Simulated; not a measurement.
Computed results, one entry a study.

**Lattice dynamics of Rb2HgSO (built on the sites of a database entry of Rb2HgO2)**

Symmetry: I4mm, No. 107, tetragonal system. Conventional cell: a = 4.494 Å, b = 4.494 Å, c = 15.232 Å, α = 90.00°, β = 90.00°, γ = 90.00°. Rb has 4 O at 3.18 Å and 1 S at 3.22 Å nearest. Rb has 1 O at 2.71 Å and 4 S at 3.24 Å nearest. Hg has 1 O at 1.97 Å and 1 S at 2.28 Å nearest. Nearest to S lie 1 Hg at 2.28 Å and 5 Rb at 3.22 to 3.24 Å. Nearest to O lie 1 Hg at 1.97 Å and 5 Rb at 2.71 to 3.18 Å. Farther neighbours and most contacts between anions are not listed.

```xyz
5
Lattice="-2.2470 2.2470 7.6158 2.2470 -2.2470 7.6158 2.2470 2.2470 -7.6158" Properties=species:S:1:pos:R:3 pbc="T T T"
Rb    0.0000    0.0000    5.2726
Rb    0.0000    0.0000   10.3241
Hg    0.0000    0.0000   -0.2253
S     0.0000    0.0000    2.0534
O     0.0000    0.0000   13.0383
```

```yaml
method: DFT PBEsol, scalar-relativistic, plane waves, PAW
program: unnamed code
settings_of_one_run: cutoff 420 eV, 8×8×8 k-mesh, fixed occupations
cost: 4 runs, 4.5 min in all on 8 threads of AMD EPYC 7B13 (Zen 3), shared host (the runs of this entry)
notes: The structure was built from a prototype and need not be the compound’s stable phase. Spin-orbit coupling is left out, which can matter for the heavy elements here. The starting cell was built on a prototype and not taken from a measurement, so the phase need not exist. With the macroscopic field of the longitudinal modes the top of the zone-centre spectrum lies at 644 cm⁻¹, against 606 cm⁻¹ without it. These are harmonic frequencies at zero temperature: anharmonic shifts, linewidths and thermal expansion are left out.
space_group_after_relaxation_within_0p01_a: I4mm
volume_per_atom: 30.8 Å³
gap_on_the_k_mesh: 1.96 eV
highest_optical_mode_at_the_zone_centre_no_lo_to_term: 606 cm⁻¹
top_of_the_zone_centre_spectrum_with_the_field: 644 cm⁻¹
lowest_optical_zone_centre_mode: -10.8 cm⁻¹
mean_high_frequency_dielectric_constant: 3.20
largest_born_charge_third_of_the_trace: -1.73 e
imaginary_modes_at_gamma_the_only_wavevector_solved: yes
```

A zone-centre mode is imaginary (10.8i cm⁻¹), so this structure is not a minimum of the energy. Without the field, the optical modes at Γ span -11 to 606 cm⁻¹ (negative means imaginary).

[Logs are printed without paths, hosts, clocks, repeated set-up lines and the standing remarks that a program may print on its own settings, such as how far it seeks lower states.]

[Hosts, paths, dates, database ids (printed as entryN), source tags and the programs' standing remarks are cut or masked in the printed files.]
